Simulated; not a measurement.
# Quasiparticle gap of Ge3H (hydrogen-terminated (111) film, 6 layers), part 2 of 2

Wanted: the fundamental gap of Ge3H (hydrogen-terminated (111) film, 6 layers) with a many-body correction, and what it costs.

PBEsol, then G0W0 on it, plane waves, PAW. Known limits of the many-body steps: not at the basis limit; coarse mesh for a sheet; no spin-orbit coupling.

So far. Step 3 (The PBEsol band structure): The gap is direct, at Γ.

### 4. G0W0 on the 6×6×1 mesh

Now the one-shot GW correction: screening in the RPA, then the self-energy of the levels asked for. This step takes PAW set soft_1 files.

This step: G0W0 on PBEsol, plane waves, PAW; PAW set soft_1.

Contents of input.yaml:

```yaml
crystal:
  lattice:
    - [4.000810168, 0.0, 0.0]
    - [-2.000405084, 3.4648032412, 0.0]
    - [0.0, 0.0, 43.9]
  atoms:
    - { symbol: Ge, position: [0.3333333333, 0.6666666667, 0.4172375735] }
    - { symbol: Ge, position: [0.0, 0.0, 0.4350418714] }
    - { symbol: Ge, position: [0.0, 0.0, 0.4906877704] }
    - { symbol: Ge, position: [0.6666666667, 0.3333333333, 0.5093122296] }
    - { symbol: Ge, position: [0.6666666667, 0.3333333333, 0.5649581286] }
    - { symbol: Ge, position: [0.3333333333, 0.6666666667, 0.5827624265] }
    - { symbol: H, position: [0.3333333333, 0.6666666667, 0.3818705692] }
    - { symbol: H, position: [0.3333333333, 0.6666666667, 0.6181294308] }
  periodic: [true, true, false]
kpoints:
  mp_grid: { grid: [6, 6, 1] }
hamiltonian:
  xc: pbesol
  pseudopotentials: { kind: paw, paw: { folder: soft_1 }, xc_functional: pbe }
scf:
  occupations: { method: fixed }
  convergence: { dr2_threshold: 1.0e-10 }
gw:
  n_empty_bands: 897
  ecut_chi: 75.0
  qp_bands: [v2, c2]
  qp_kpoints: band_edges
  screening: { model: contour_deformation }
```

Run with:

```sh
dft run input.yaml --threads 3 --pin off --max-ram 92160MiB --backend cuda --events-out ev --progress --plain --runs-dir out --devices 1 --max-vram 13GiB
```

Numbers of over 12 decimals in the logs are rounded to 6 here.

Log:

```text
GPUs: using 1 of 1 available (devices: 1).
[...]
GPU FFT provider: cuFFT
GPU libraries: cuBLAS 13.8.2, cuFFT 12.4.0, cuSOLVER 12.3.4
Crystal: 8 atoms, lattice volume = 608.543 Å³
Basis set: ecut = 420 eV, 11979 PW (Γ)
Bands: 52, of which v1, the nominal top of the filled ones, is band 43 counted from 1 (42 counted from 0)
Symmetry: 12 space group operations
[...]
k-points: 7 of 36
[...]
GPU buffer pool allocated for 218700 grid points (all kernels)
[...]
SCF iter  11: F=-25551.676239 eV  HF=-25551.676239 eV  |F-HF|=3.75e-10  |Δ(HF+E_count)|=  2.33e-10  Δρ=9.08e-8  dr2=3.29e-11  ethr=1.00e-12  ⟨swp⟩=19.6  Hψ=1991  notcnv=0
SCF 1 converged in 11 iterations: F = -25551.676239 eV  dr2 = 3.29e-11
[...]
the band table was solved once the SCF had ended and its energy, with any forces and stress, was formed, with the checks that follow a solve (1798 applications of the Hamiltonian). They found nothing against the state; the energy, forces and stress were not computed again (output.eigenvalues in the input reference)
[...]
G₀W₀ screening: q 1/7
[... further progress lines ...]
SCF converged after 11 iterations
Free energy (F): -25551.676239 eV
[...]
Internal energy: -25551.676239 eV  (E = F + TS)
E sigma→0 (E₀):  -25551.676239 eV
Fermi energy:    -4.400045 eV
[...]
--- Band table (eV; the first three rows and the last of 7) ---
  k-point 0: bands = [... 39 lower, -4.9651, -4.9651, -4.4000, -4.4000, -3.9218, -3.5612, -3.5204, -1.4737 (-1.4737°), ... 5 higher]
  k-point 1: bands = [... 39 lower, -5.9978, -5.5896, -5.4891, -4.8575, -2.6154, -2.5111, -2.3986, -1.5100 (-1.5100°), ... 5 higher]
  k-point 2: bands = [... 39 lower, -6.7628, -6.2273, -6.0904, -5.5645, -3.2089, -3.0230, -2.7036, -1.8394, ... 5 higher]
  k-point 6: bands = [... 39 lower, -8.1005, -7.5096, -6.7624, -6.7624, -1.9699, -1.9699, -1.7982, 0.0301, ... 5 higher]
  ° read free of the cell's end (the report's vacuum.weakly_bound_levels)
--- G₀W₀: contour deformation, 7 samples at zero and on the imaginary axis and 2 off it, 36 q-points, 897 empty bands' worth ---
  eigenvalues of the whole cell's RPA ε∞ on this k-mesh (on a slab, of 1 + 4πα/V) = 1.2211, 9.6217, 9.6217; static W/v taken at q = 0 is 0.288928
  gw.qp_kpoints: band_edges: 5 of 7 stored k-points solved, in 1 pass; an edge of the gap read off the rows below is read off those points alone
    valence top: of the k-points left out ik 4 came nearest to being solved in a further pass, in band 43 (counted from 1, as in the quasiparticle table): it holds the edge there only if its correction is more favourable than any solved in that band by at least 1.223 eV; those differ by 0.101 eV
    conduction bottom: of the k-points left out ik 5 came nearest to being solved in a further pass, in band 44 (counted from 1, as in the quasiparticle table): it holds the edge there only if its correction is more favourable than any solved in that band by at least 1.373 eV; those differ by 0.192 eV
    ik  band        ε_KS         Σx   Σc(E_QP)       V_xc       Z   E_QP_lin       E_QP  E_QP is
     0    42     -4.4000   -15.3045     0.7304   -14.3120  0.7180    -4.6676    -4.6622  root
     0    43     -4.4000   -15.3045     0.7304   -14.3120  0.7180    -4.6676    -4.6622  root
     0    44     -3.9218   -10.2300    -3.3530   -13.9961  0.7235    -3.4890    -3.5087  root
     0    45     -3.5612   -10.2419    -3.3827   -14.0524  0.7157    -3.1113    -3.1334  root
     1    42     -5.4891   -15.0877     1.1427   -13.6228  0.7043    -5.8198    -5.8114  root
     1    43     -4.8575   -15.1676     0.8743   -14.0140  0.7149    -5.1431    -5.1368  root
     1    44     -2.6154    -9.3966    -3.6225   -13.4359  0.7192    -2.1780    -2.1985  root
     1    45     -2.5111    -8.8462    -3.6902   -12.8437  0.7175    -2.1952    -2.2039  root
     2    42     -6.0904   -14.9903     1.4361   -13.1891  0.7049    -6.4689    -6.4555  root
     2    43     -5.5645   -15.1207     1.1871   -13.6203  0.7087    -5.8866    -5.8779  root
     2    44     -3.2089    -7.7050    -3.5312   -11.4609  0.7247    -2.9802    -2.9842  root
     2    45     -3.0230    -9.2263    -3.5006   -13.0778  0.7212    -2.6605    -2.6721  root
     3    42     -6.3893   -15.0787     1.6107   -13.0799  0.6998    -6.7928    -6.7774  root
     3    43     -5.8474   -15.1302     1.3185   -13.4851  0.7061    -6.1835    -6.1739  root
     3    44     -3.3494    -7.9322    -3.5268   -11.7052  0.7244    -3.0986    -3.1033  root
     3    45     -3.1844    -9.0572    -3.5153   -12.8912  0.7226    -2.8566    -2.8658  root
     6    42     -6.7624   -14.7569     1.6527   -12.7415  0.6970    -7.1387    -7.1251  root
     6    43     -6.7624   -14.7569     1.6527   -12.7415  0.6970    -7.1387    -7.1251  root
     6    44     -1.9699    -7.4466    -3.8938   -11.6308  0.7202    -1.6720    -1.6795  root
     6    45     -1.9699    -7.4466    -3.8938   -11.6308  0.7202    -1.6720    -1.6795  root
```

Wall time 69 s (1 × NVIDIA H100 80GB HBM3 (shared by 6 runs) with 3 threads of AMD EPYC 7R13 (Zen 3), shared host); peak memory 3.6 GiB; 1.7 min of CPU time.

Numbers from this step:

```
bands summed                                 : 940
plane waves in the screening matrix          : 871
q-points in the mesh                         : 36
G0W0 gap on the mesh                         : 1.154 eV
k of the valence top                         : 0, 0, 0
k of the conduction bottom                   : 0, 0, 0
starting gap on the mesh                     : 0.4783 eV
Z at the valence top                         : 0.7180
Z at the conduction bottom                   : 0.7235
least direct G0W0 gap on the computed points : 1.154 eV
```

The gap on the mesh goes from 0.48 eV to 1.15 eV, a correction of +0.68 eV. Between the two edge states, bare exchange in place of the xc potential would open the gap by 4.76 eV, and correlation takes back 4.08 eV.

Limits: finite bands, cutoff and mesh; coarse mesh for a sheet; no spin-orbit coupling. v1 is the top filled band, c1 the lowest empty one. Levels before and after the correction, in eV, zero at the valence-band top of each column:

```
           conduction bottom  valence top
Kohn-Sham               0.48         0.00
     G0W0               1.15         0.00
```

```
             level  occupation  energy (eV)
Kohn-Sham  Γ v2-v1           2        0.000
Kohn-Sham     Γ c1           0        0.478
Kohn-Sham     Γ c2           0        0.839
     G0W0  Γ v2-v1           2        0.000
     G0W0     Γ c1           0        1.154
     G0W0     Γ c2           0        1.529
```

How the two edges are built up, in eV (the quasiparticle level is the starting level plus Σx plus Σc less Vxc):

| run | edge | start | Σx | Σc | Vxc | Z | QP |
| --- | --- | --- | --- | --- | --- | --- | --- |
| G0W0 | valence top | -4.40 | -15.30 | 0.73 | -14.31 | 0.72 | -4.66 |
| G0W0 | conduction bottom | -3.92 | -10.23 | -3.35 | -14.00 | 0.72 | -3.51 |

### 5. What spin-orbit coupling does to the gap

Spin-orbit coupling can split or shift the edges; a non-collinear run measures by how much.

This step: DFT, PBEsol with spin-orbit coupling, plane waves, PAW; PAW set soft_1.

input.yaml, as its differences from that of step 4:

```diff
@@ -17,13 +17,17 @@
   mp_grid: { grid: [6, 6, 1] }
+  band_path:
+    path: [[0.0, 0.0, 0.0], [0.5, 0.0, 0.0], [0.3333333333, 0.3333333333, 0.0]]
+    npoints: 1
 hamiltonian:
   xc: pbesol
-  pseudopotentials: { kind: paw, paw: { folder: soft_1 }, xc_functional: pbe }
+  pseudopotentials: { kind: paw_fr, paw: { folder: soft_1 }, xc_functional: pbe }
 scf:
-  occupations: { method: fixed }
-  convergence: { dr2_threshold: 1.0e-10 }
-gw:
-  n_empty_bands: 897
-  ecut_chi: 75.0
-  qp_bands: [v2, c2]
-  qp_kpoints: band_edges
-  screening: { model: contour_deformation }
+  occupations: { method: fermi_dirac, width: 0.02 }
+  n_extra_bands: 12
+magnetization:
+  noncollinear: true
+  spin_orbit: true
+output:
+  eigenvalues: true
+  forces: true
+  stress: true
```

Log:

```text
[...]
GPUs: using 1 of 1 available (devices: 1).
[...]
non-collinear run that drives no moment, with spin-orbit: no starting moment large enough to seed its density (crystal.atoms[].spin), no starting occupations that ask for one, no magnetisation constraint and no magnetic field, so the semilocal B_xc is pinned to zero
[...]
GPU FFT provider: cuFFT
GPU libraries: cuBLAS 13.8.2, cuFFT 12.4.0, cuSOLVER 12.3.4
Crystal: 8 atoms, lattice volume = 608.543 Å³
Basis set: ecut = 420 eV, 11979 PW (Γ), exchange–correlation on 54×54×600 points (8 copies of the dense FFT grid, shifted against one another)
Bands: 98, of which v1, the nominal top of the filled ones, is band 86 counted from 1 (85 counted from 0)
Symmetry: 12 space group operations + 12 with time reversal
[...]
k-points: 7 of 36
Projection manifold: j_resolved (fully-relativistic pseudo-atomic orbitals)
[...]
GPU buffer pool allocated for 218700 grid points (all kernels)
[...]
SCF iter   1: F=—  HF=-25552.893867 eV  |F-HF|=—  |Δ(HF+E_count)|=         —  Δρ=2.26e-2  dr2=2.61e0  dr2_m=0.00e0 (ungated)  ethr=3.06e-3  |M|=0.00e0 ∫|m|=0.00e0 μB  |m|>n=0.0e0 m-floor=0.0e0 τ_xc=0.0e0  β_m=0.30  ⟨swp⟩=1.4  Hψ=2261  notcnv=0
[...]
spin=Noncollinear: Resta preconditioning applied to the charge; magnetization (m_x, m_y, m_z) channels mix plain (no charge-response kernel on spin).
[...]
site 5: m = (+0.0000, +0.0000, +0.0000) μB, |m| = 0.0000 μB  (R = 0.64 Å)
  site 6: m = (+0.0000, +0.0000, +0.0000) μB, |m| = 0.0000 μB  (R = 0.64 Å)
  site 7: m = (+0.0000, +0.0000, +0.0000) μB, |m| = 0.0000 μB  (R = 0.64 Å)
Free energy (F): -25552.241041 eV
[...]
Internal energy: -25552.241039 eV  (E = F + TS)
E sigma→0 (E₀):  -25552.241040 eV
Entropy (-TS):   -0.000002 eV (-0.000 meV/atom)
Fermi energy:    -4.111280 eV
[...]
--- Forces (eV/Å), atoms counted from 1 ---
  atom   1  Ge    -0.00000000     0.00000000     0.00148333
  atom   2  Ge    -0.00000000    -0.00000000     0.00738842
  atom   3  Ge     0.00000000     0.00000000    -0.00588593
  atom   4  Ge     0.00000000    -0.00000000     0.00588593
  atom   5  Ge     0.00000000     0.00000000    -0.00738842
  atom   6  Ge     0.00000000    -0.00000000    -0.00148333
  atom   7  H      0.00000000    -0.00000000    -0.00222575
  atom   8  H      0.00000000     0.00000000     0.00222575
  max |Σ_I F_I| component: 1.85e-17 eV/Å
--- 2D stress c σ (N/m, compression-positive) ---
        0.348515       0.000000       0.000000
        0.000000       0.348515       0.000000
        0.000000       0.000000       0.000000
  P = ½ c Tr σ = 0.3485 N/m
--- Band table (eV; the first three rows and the last of 7) ---
  k-point 0: bands = [... 82 lower, -4.4906, -4.4906, -4.3024, -4.3024, -3.9201, -3.9201, -3.5604, -3.5604, ... 8 higher]
  k-point 1: bands = [... 82 lower, -5.4831, -5.4831, -4.8521, -4.8521, -2.6159, -2.6159, -2.5109, -2.5109, ... 8 higher]
  k-point 2: bands = [... 82 lower, -6.0967, -6.0967, -5.5557, -5.5557, -3.2076, -3.2076, -3.0219, -3.0219, ... 8 higher]
  k-point 6: bands = [... 82 lower, -6.7641, -6.7641, -6.7601, -6.7601, -1.9748, -1.9748, -1.9652, -1.9652, ... 8 higher]
  ° read free of the cell's end (the report's vacuum.weakly_bound_levels)
[key lines of the parts left out:]
SCF converged after 8 iterations
Magnetization: |M| = 0.0000 μB,  M = (+0.0000, +0.0000, +0.0000) μB
```

Wall time 15 s (1 × NVIDIA H100 80GB HBM3 (shared by 6 runs) with 3 threads); peak memory 1.2 GiB.

This step gave:

| Quantity | Value |
| --- | --- |
| gap | 0.3823 eV |
| valence top at | Γ |
| conduction bottom at | Γ |
| least direct gap | 0.3823 eV |
| cell height | 43.90 Å |
| thickness between outer atoms | 10.37 Å |
| ionisation potential (top face) | 4.302 eV |
| electron affinity (top face) | 3.920 eV |

The gap stands −0.10 eV against PBEsol.

With spin-orbit coupling the PBEsol gap goes from 0.478 eV to 0.382 eV, a change of −0.096 eV, read at the same corners and edge points and on the mesh. Added to the G0W0 gap, 1.154 eV, it gives 1.058 eV.

### 6. Outcome

- PBEsol gap: 0.48 eV, direct
- G0W0 gap on the mesh: 1.15 eV, from k = Γ to k = Γ
- with the spin-orbit change: 1.06 eV
- GW settings: 6×6×1 mesh, 897 empty bands, screening to 75 eV, PAW set soft_1 files
- known limits: not at the basis limit; coarse mesh for a sheet

What this shows: G0W0 changes the gap by +0.68 eV, from 0.48 eV to 1.15 eV on the mesh: the valence edge shifts by −0.26 eV and the conduction edge by +0.41 eV on the run's own scale; in a sheet such absolute shifts are far from their band limit. Z is 0.72 and 0.72 at the edges, as usual for well-defined quasiparticles. The GW step took 69 s, about 4.8 times the 14 s of the PBEsol step. The run is at finite bands, cutoff and mesh; with a second rung (405 bands and 41 eV gave 1.07 eV, 940 bands and 75 eV 1.15 eV), a line in one over the bands estimates the limit at 1.22 eV on this mesh. In a film the band edges may be surface states, so its gap need not approach the bulk's. At these cutoffs the gaps of films stand short of the band limit, often by tenths of an eV, while the trend with thickness is less touched. The mesh in the plane is coarse for a sheet; gap and any exciton binding can still move on denser ones.

[Paths, hosts, dates, memory and timing lines, banners, echoed tables and standing remarks are left out of the program output.]

[Logs are printed without paths, hosts, clocks, repeated set-up lines and the standing remarks that a program may print on its own settings, such as how far it seeks lower states.]

[Runs of the session that timed out or met a known fault of the program may be left out.]

[Cells called generated may have been cut or substituted from an entry of the Crystallography Open Database or the Materials Project.]

[Hosts, paths, dates, database ids (printed as entryN), source tags and the programs' standing remarks are cut or masked in the printed files.]
